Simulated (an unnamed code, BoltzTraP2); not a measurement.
# Strain and the band edges of GeBr2 (invented, CdI2 type)

Wanted: volume and shear deformation potentials of GeBr2 (invented, CdI2 type), with elastic constants from the same runs. The cell was relaxed beforehand at this level; its volume lies 1.4 % over that of the starting entry.

Main program and level: unnamed code; DFT LDA, scalar-relativistic, plane waves, PAW.

## (1) The structure

It takes space group P-3m1 (No. 164, trigonal). Conventional cell: a = 3.921 Å, b = 3.921 Å, c = 6.110 Å, α = 90.00°, β = 90.00°, γ = 120.00°. Nearest to Ge lie 6 Br at 2.77 Å. Nearest to Br lie 3 Ge at 2.77 Å. Farther neighbours and most contacts between anions are not listed.

Structure file:

```cif
data_structure
_symmetry_space_group_name_H-M 'P 1'
_symmetry_Int_Tables_number 1
_cell_length_a 3.9210
_cell_length_b 3.9210
_cell_length_c 6.1099
_cell_angle_alpha 90.000
_cell_angle_beta 90.000
_cell_angle_gamma 120.000
_cell_volume 81.35
loop_
_atom_site_label
_atom_site_type_symbol
_atom_site_fract_x
_atom_site_fract_y
_atom_site_fract_z
_atom_site_occupancy
Ge1 Ge 0.00000 0.00000 0.00000 1
Br2 Br 0.33333 0.66667 0.26129 1
Br3 Br 0.66667 0.33333 0.73871 1
```

## (2) Tighter thresholds

The runs that follow take small differences, which need a base closer to rest than an ordinary relaxation gives.

Contents of input.yaml:

```yaml
crystal:
  lattice:
    - [3.9209652486, 2.975e-07, 0.0]
    - [-1.960482882, 3.3956553638, 0.0]
    - [0.0, 0.0, 6.1098990797]
  atoms:
    - { symbol: Ge, position: [0.0, 0.0, 0.0] }
    - { symbol: Br, position: [0.3333333333, 0.6666666667, 0.2612869179] }
    - { symbol: Br, position: [0.6666666667, 0.3333333333, 0.7387130821] }
kpoints:
  mp_grid: { grid: [9, 9, 6] }
hamiltonian:
  xc: lda
scf:
  occupations: { method: fixed }
output:
  forces: true
  stress: true
  eigenvalues: true
relax:
  adjacent_minimum: "off"
  f_tol: 0.001
  max_steps: 60
  cell: { stress_tol: 0.01 }
```

On the command line:

```
dft run input.yaml --threads 2 --pin off --max-ram 5120MiB --backend cpu --events-out ev --progress --plain --runs-dir out
```

Numbers of over 12 decimals in the logs are rounded to 6 here.

The log of the run:

```text
Engine: dft, aarch64-unknown-linux-gnu
Pseudopotentials: kind: paw
Pseudopotential: Ge, paw, valence charge 14, recommended cutoff 420 eV (normal), Ge.paw
Pseudopotential: Br, paw, valence charge 7, recommended cutoff 420 eV (normal), Br.paw
Functional definition: SPW92
  exchange = slater_x
  correlation = pw_c
Crystal: 3 atoms, lattice volume = 81.349 Å³
Basis set: ecut = 420 eV, 1617 PW (Γ)
[...]
F+E_penalty+E_count = -9605.03341258 eV   max|allowed force component| = 2.723e-4 eV/Å   (the final SCF, on the basis selected at the relaxed cell)
  cell:  # Å, volume = 81.3812 Å³
    - [3.921209, 2.975516377693965e-7, 0]
    - [-1.960605, 3.395866, 0]
    - [0, 0, 6.111582]
  atoms:
    - { symbol: Ge, position: [0, 0, 0] }
    - { symbol: Br, position: [0.333333, 0.666667, 0.261158] }
    - { symbol: Br, position: [0.666667, 0.333333, 0.738842] }
[key lines of the parts left out:]
SCF converged after 6 iterations
Free energy (F): -9605.033413 eV
Fermi energy:    4.378497 eV
P = ⅓ Tr σ = 0.0014 GPa (0.014 kbar)
```

Run time: 10 s. Hardware: 2 threads of Arm Neoverse V2, shared host; peak memory 0.38 GiB; 20 s of CPU time.

Little changed from the start: no atom moved by 0.005 Å and no cell edge by 0.1 %.

Numbers from this step:

```yaml
free_energy: -9605.0334 eV
pressure: 0.001408 GPa
energy_per_atom: -3201.6778 eV
volume_per_atom: 27.13 Å³
vbm_k: 0, 0, -0.5
cbm_k: 0, 0, -0.5
gap_on_the_ground_state_mesh: 1.855 eV
direct_gap_on_the_ground_state_mesh: 1.855 eV
```

## (3) Effective masses

The curvature is taken from levels at small steps around each extremum, in 13 directions and at two step lengths.

Contents of input.yaml:

```yaml
crystal:
  lattice:
    - [3.9212086955, 2.976e-07, 0.0]
    - [-1.9606046054, 3.3958661951, 0.0]
    - [0.0, 0.0, 6.111582158]
  atoms:
    - { symbol: Ge, position: [0.0, 0.0, 0.0] }
    - { symbol: Br, position: [0.3333333333, 0.6666666667, 0.2611577138] }
    - { symbol: Br, position: [0.6666666667, 0.3333333333, 0.7388422862] }
kpoints:
  mp_grid: { grid: [9, 9, 6] }
hamiltonian:
  xc: lda
scf:
  occupations: { method: gaussian, width: 0.01 }
  n_extra_bands: 9
output:
  eigenvalues: true
  eigenstates:
    kpoints:
      - [0.0, 0.0, -0.5]
      - [0.004992638, -0.002496319, -0.5]
      - [0.0, 0.004323751, -0.5]
      - [0.0, 0.0, -0.492218492]
      - [0.003530328, 0.001292189, -0.5]
      - [0.003530328, -0.004822518, -0.5]
      - [0.003530328, -0.001765164, -0.494497643]
      - [0.003530328, -0.001765164, -0.505502357]
      [... 204 more points cut here ...]
checkpoint:
  read: start.run
  write: ck
  compress: false
  write_wavefunctions: false
  write_every: 100000
```

The log of the run:

```text
[...]
Crystal: 3 atoms, lattice volume = 81.381 Å³
Basis set: ecut = 420 eV, 1617 PW (Γ)
Bands: 23, of which v1, the nominal top of the filled ones, is band 14 counted from 1 (13 counted from 0)
Symmetry: 12 space group operations
[...]
k-points: 62 of 486
[...]
--- Band table (eV; the first three rows and the last of 62) ---
  k-point 0: bands = [... 10 lower, 2.6600, 2.6600, 2.9397, 2.9846, 6.5779, 7.7629, 7.7629, 11.7245, ... 5 higher]
  k-point 1: bands = [... 10 lower, 2.5807, 2.7331, 2.7331, 3.6398, 6.5015, 7.7093, 7.7093, 11.8332, ... 5 higher]
  k-point 2: bands = [... 10 lower, 2.5349, 2.7999, 2.7999, 4.1646, 6.3316, 7.6059, 7.6059, 11.7328, ... 5 higher]
  k-point 61: bands = [... 10 lower, 0.4352, 2.7750, 2.7750, 4.3415, 7.7316, 7.7316, 8.7429, 12.3117, ... 5 higher]
[key lines of the parts left out:]
SCF converged after 3 iterations
Free energy (F): -9605.033413 eV
Fermi energy:    5.305815 eV
```

Wall time 8.8 s (2 threads); peak memory 0.42 GiB.

This step gave:

```yaml
gap: 1.855 eV
least_direct_gap_at_the_extrema: 1.855 eV
```

Principal masses from central differences at 0.008 and 0.03 1/Å; none where several bands meet, where no mass tensor could be fitted or where the gap at the point is too small for a parabola. Band extrema:

```csv
band,point,k1,k2,k3,valleys in the zone,degeneracy,E - E_VBM (eV),direct gap there (eV),m1 (m_e),m2 (m_e),m3 (m_e),DOS mass of one valley (m_e),conductivity mass (m_e),non-parabolicity (1/eV)
conduction,A,0,0,-0.5,1,1,1.855,1.855,0.234,0.234,0.975,0.377,0.313,-
conduction,M,0,-0.5,0,3,1,2.712,3.356,-,-,-,-,-,-
valence,A,0,0,-0.5,1,1,0,1.855,0.491,4.23,4.23,2.06,1.19,-
valence,H,0.3333,0.3333,-0.5,2,1,-0.0369,3.39,0.542,0.796,0.796,0.7,0.688,-
```

The refined gap is 1.855 eV, within a few meV of the value on the ground-state mesh.

## (4) Strained cell: uniform, +0.5 %

Uniform scaling of the cell gives the volume potentials and the stiffness against it.

The cell differs from the one that the last finished run ended in (a 3.921 → 3.941 Å, b 3.921 → 3.941 Å, c 6.112 → 6.142 Å).

Contents of input.yaml:

```yaml
crystal:
  lattice:
    - [3.940814739, 2.99e-07, 0.0]
    - [-1.9704076285, 3.412845526, 0.0]
    - [0.0, 0.0, 6.1421400687]
  atoms:
    - { symbol: Ge, position: [0.0, 0.0, 0.0] }
    - { symbol: Br, position: [0.3333333333, 0.6666666667, 0.2611577138] }
    - { symbol: Br, position: [0.6666666667, 0.3333333333, 0.7388422862] }
kpoints:
  mp_grid: { grid: [6, 6, 4] }
hamiltonian:
  xc: lda
scf:
  occupations: { method: gaussian, width: 0.01 }
  n_extra_bands: 6
output:
  forces: true
  stress: true
  eigenvalues: true
  eigenstates: { kpoints: [[0.0, 0.0, 0.5], [0.0, 0.0, 0.5]] }
  write_potential: true
  volumetric_format: npy
relax:
  adjacent_minimum: "off"
  f_tol: 0.002
  max_steps: 30
```

The log of the run:

```text
[...]
k-point 23: bands = [... 10 lower, 0.3283, 2.6127, 2.6127, 4.1570, 7.5970, 7.5970, 8.5695, 12.1200, ... 2 higher]
--- Relaxed structure (4 steps of the walk, 4 accepted, 0 SCFs on fresh bases) ---
  F+E_penalty+E_count = -9605.03125496 eV   max|allowed force component| = 7.838e-4 eV/Å
  atoms:
    - { symbol: Ge, position: [0, 0, 0.0] }
    - { symbol: Br, position: [0.333333, 0.666667, 0.258834] }
    - { symbol: Br, position: [0.666667, 0.333333, 0.741166] }
[key lines of the parts left out:]
SCF converged after 4 iterations
Free energy (F): -9605.031255 eV
Fermi energy:    5.094688 eV
P = ⅓ Tr σ = -0.3342 GPa (-3.342 kbar)
```

Run time: 4.5 s. Hardware: 2 threads; peak memory 0.34 GiB; 8.6 s of CPU time.

Step by step:

```csv
step,energy less that of the first step (eV),largest force component (eV/Å)
1,0.0000,0.0780
2,-0.0004,0.0636
3,-0.0011,0.0008
4,-0.0011,0.0008
```

Forces are held to the 12 operations that the run works with; a distortion that breaks them can't arise in this run.

The atoms that moved most (Å):

```csv
atom,dx,dy,dz,length
Br3,0.000,0.000,0.014,0.014
Br2,0.000,0.000,-0.014,0.014
```

Final coordinates:

```xyz
3
Lattice="3.9408 0.0000 0.0000 -1.9704 3.4128 0.0000 0.0000 0.0000 6.1421" Properties=species:S:1:pos:R:3 pbc="T T T"
Ge    0.0000    0.0000    0.0000
Br    0.0000    2.2752    1.5898
Br    1.9704    1.1376    4.5523
```

From the run's Fermi level; bands 1 to 14 are filled. Levels at the listed points:

```csv
k1,k2,k3,band 12 (eV),band 13 (eV),band 14 (eV),band 15 (eV),band 16 (eV),band 17 (eV)
0,0,0.5,-2.451,-2.451,-0.9539,0.9377,2.27,2.27
0,0,0.5,-2.451,-2.451,-0.9539,0.9377,2.27,2.27
```

The pressure is -0.33 GPa.

## (5) Strained cell: uniform, -0.5 %

The opposite sign, so that central differences cancel the even orders.

The cell differs from the one that the last finished run ended in (a 3.941 → 3.902 Å, b 3.941 → 3.902 Å, c 6.142 → 6.081 Å).

Changes to input.yaml since step 4:

```diff
@@ -2,5 +2,5 @@
   lattice:
-    - [3.940814739, 2.99e-07, 0.0]
-    - [-1.9704076285, 3.412845526, 0.0]
-    - [0.0, 0.0, 6.1421400687]
+    - [3.901602652, 2.961e-07, 0.0]
+    - [-1.9508015824, 3.3788868641, 0.0]
+    - [0.0, 0.0, 6.0810242472]
   atoms:
```

The log of the run:

```text
[...]
Crystal: 3 atoms, lattice volume = 80.167 Å³
Basis set: ecut = 420 eV, 1557 PW (Γ)
Bands: 20, of which v1, the nominal top of the filled ones, is band 14 counted from 1 (13 counted from 0)
Symmetry: 12 space group operations
[...]
k-points: 24 of 144
[...]
k-point 23: bands = [... 10 lower, 0.5449, 2.9441, 2.9441, 4.5290, 7.8631, 7.8631, 8.9130, 12.5116, ... 2 higher]
--- Relaxed structure (4 steps of the walk, 4 accepted, 0 SCFs on fresh bases) ---
  F+E_penalty+E_count = -9605.03125351 eV   max|allowed force component| = 1.018e-3 eV/Å
  atoms:
    - { symbol: Ge, position: [0, 0, 0.0] }
    - { symbol: Br, position: [0.333333, 0.666667, 0.263663] }
    - { symbol: Br, position: [0.666667, 0.333333, 0.736337] }
[key lines of the parts left out:]
SCF converged after 4 iterations
Free energy (F): -9605.031254 eV
Fermi energy:    5.531605 eV
P = ⅓ Tr σ = 0.3561 GPa (3.561 kbar)
```

The job ended after 4.2 s (2 threads; peak memory 0.34 GiB; 8 s of CPU time).

Relaxation path:

```csv
step,energy less that of the first step (eV),largest force component (eV/Å)
1,0.0000,0.0877
2,-0.0001,0.0830
3,-0.0013,0.0010
4,-0.0013,0.0010
```

The run keeps the 12 symmetry operations that it works with, so distortions that break them were not tested.

The atoms that moved most (Å):

```csv
atom,dx,dy,dz,length
Br2,0.000,0.000,0.015,0.015
Br3,0.000,0.000,-0.015,0.015
```

Final coordinates:

```
Ge Br
1.0
     3.90160    0.00000    0.00000
    -1.95080    3.37889    0.00000
     0.00000    0.00000    6.08102
Ge Br
1 2
Cartesian
  0.0000 0.0000 0.0000
  0.0000 2.2526 1.6033
  1.9508 1.1263 4.4777
```

From the run's Fermi level; bands 1 to 14 are filled. Levels at the listed points:

```csv
k1,k2,k3,band 12 (eV),band 13 (eV),band 14 (eV),band 15 (eV),band 16 (eV),band 17 (eV)
0,0,0.5,-2.515,-2.515,-0.9075,0.9075,2.218,2.218
0,0,0.5,-2.515,-2.515,-0.9075,0.9075,2.218,2.218
```

The pressure is 0.36 GPa.

From the first step to the last the energy fell by 0.001 eV, and the largest move was 0.015 Å (Br2 and 1 other atom alike).

## (6) Strained cell: along x, +0.5 %

A stretch along x gives the potentials and stresses for that axis.

The cell differs from the one that the last finished run ended in (a 3.902 → 3.941 Å, b 3.902 → 3.926 Å, c 6.081 → 6.112 Å).

Changes to input.yaml since step 5:

```diff
@@ -2,5 +2,5 @@
   lattice:
-    - [3.901602652, 2.961e-07, 0.0]
-    - [-1.9508015824, 3.3788868641, 0.0]
-    - [0.0, 0.0, 6.0810242472]
+    - [3.940814739, 2.976e-07, 0.0]
+    - [-1.9704076285, 3.3958661951, 0.0]
+    - [0.0, 0.0, 6.111582158]
   atoms:
```

The log of the run:

```text
[...]
k-point 46: bands = [... 10 lower, 1.0783, 2.0335, 2.6157, 3.9355, 7.5811, 8.3660, 8.6421, 10.5686, ... 2 higher]
--- Relaxed structure (4 steps of the walk, 4 accepted, 0 SCFs on fresh bases) ---
  F+E_penalty+E_count = -9605.03225890 eV   max|allowed force component| = 8.275e-4 eV/Å
  atoms:
    - { symbol: Ge, position: [0, 0, 0.0] }
    - { symbol: Br, position: [0.333822, 0.667644, 0.260538] }
    - { symbol: Br, position: [0.666178, 0.332356, 0.739462] }
[key lines of the parts left out:]
SCF converged after 2 iterations
Free energy (F): -9605.032259 eV
Fermi energy:    5.226445 eV
P = ⅓ Tr σ = -0.1312 GPa (-1.312 kbar)
```

It took 8 s on 2 threads; peak memory 0.36 GiB.

Step by step:

```csv
step,energy less that of the first step (eV),largest force component (eV/Å)
1,0.0000,0.0204
2,-0.0001,0.0177
3,-0.0001,0.0008
4,-0.0001,0.0008
```

The run keeps the 4 symmetry operations that it works with, so distortions that break them were not tested.

The relaxed structure:

```xyz
3
Lattice="3.9408 0.0000 0.0000 -1.9704 3.3959 0.0000 0.0000 0.0000 6.1116" Properties=species:S:1:pos:R:3 pbc="T T T"
Ge    0.0000    0.0000    0.0000
Br    0.0000    2.2672    1.5923
Br    1.9704    1.1286    4.5193
```

From the run's Fermi level; bands 1 to 14 are filled. Levels at the listed points:

```csv
k1,k2,k3,band 12 (eV),band 13 (eV),band 14 (eV),band 15 (eV),band 16 (eV),band 17 (eV)
0,0,0.5,-2.474,-2.455,-0.9313,0.9313,2.248,2.268
0,0,0.5,-2.474,-2.455,-0.9313,0.9313,2.248,2.268
```

From the first step to the last the energy fell by 0.000 eV, and the largest move was 0.005 Å (Br3 and 1 other atom alike).

## (7) Strained cell: along x, -0.5 %

The same strain reversed: the difference of the two runs gives the linear term.

The cell differs from the one that the last finished run ended in (a 3.941 → 3.902 Å, b 3.926 → 3.916 Å, γ 120.1 → 119.9°).

Changes to input.yaml since step 6:

```diff
@@ -2,4 +2,4 @@
   lattice:
-    - [3.940814739, 2.976e-07, 0.0]
-    - [-1.9704076285, 3.3958661951, 0.0]
+    - [3.901602652, 2.976e-07, 0.0]
+    - [-1.9508015824, 3.3958661951, 0.0]
     - [0.0, 0.0, 6.111582158]
```

The log of the run:

```text
[...]
Crystal: 3 atoms, lattice volume = 80.974 Å³
Basis set: ecut = 420 eV, 1597 PW (Γ)
Bands: 20, of which v1, the nominal top of the filled ones, is band 14 counted from 1 (13 counted from 0)
Symmetry: 4 space group operations
[...]
k-points: 47 of 144
[...]
k-point 46: bands = [... 10 lower, 1.1609, 2.1077, 2.6984, 4.0320, 7.6780, 8.4402, 8.7515, 10.6523, ... 2 higher]
--- Relaxed structure (4 steps of the walk, 4 accepted, 0 SCFs on fresh bases) ---
  F+E_penalty+E_count = -9605.03224740 eV   max|allowed force component| = 1.119e-3 eV/Å
  atoms:
    - { symbol: Ge, position: [0, 0, 0.0] }
    - { symbol: Br, position: [0.332852, 0.665704, 0.261966] }
    - { symbol: Br, position: [0.667148, 0.334296, 0.738034] }
[key lines of the parts left out:]
SCF converged after 3 iterations
Free energy (F): -9605.032247 eV
Fermi energy:    5.387205 eV
P = ⅓ Tr σ = 0.1251 GPa (1.251 kbar)
```

Run time: 7.9 s. Hardware: 2 threads; peak memory 0.36 GiB; 15 s of CPU time.

The steps of the relaxation:

```csv
step,energy less that of the first step (eV),largest force component (eV/Å)
1,0.0000,0.0276
2,-0.0001,0.0246
3,-0.0002,0.0011
4,-0.0002,0.0011
```

Forces are held to the 4 operations that the run works with; a distortion that breaks them can't arise in this run.

Final coordinates:

```cif
data_structure
_symmetry_space_group_name_H-M 'P 1'
_symmetry_Int_Tables_number 1
_cell_length_a 3.9016
_cell_length_b 3.9163
_cell_length_c 6.1116
_cell_angle_alpha 90.000
_cell_angle_beta 90.000
_cell_angle_gamma 119.876
_cell_volume 80.97
loop_
_atom_site_label
_atom_site_type_symbol
_atom_site_fract_x
_atom_site_fract_y
_atom_site_fract_z
_atom_site_occupancy
Ge1 Ge 0.00000 0.00000 0.00000 1
Br2 Br 0.33285 0.66570 0.26197 1
Br3 Br 0.66715 0.33430 0.73803 1
```

From the run's Fermi level; bands 1 to 14 are filled. Levels at the listed points:

```csv
k1,k2,k3,band 12 (eV),band 13 (eV),band 14 (eV),band 15 (eV),band 16 (eV),band 17 (eV)
0,0,0.5,-2.502,-2.482,-0.922,0.922,2.231,2.251
0,0,0.5,-2.502,-2.482,-0.922,0.922,2.231,2.251
```

(Part 1 of 2 ends here.)

[Launcher and loader lines and one remark on files are left out of these logs.]

[Logs are printed without paths, hosts, clocks, repeated set-up lines and the standing remarks that a program may print on its own settings, such as how far it seeks lower states.]

[Hosts, paths, dates, database ids (printed as entryN), source tags and the programs' standing remarks are cut or masked in the printed files.]
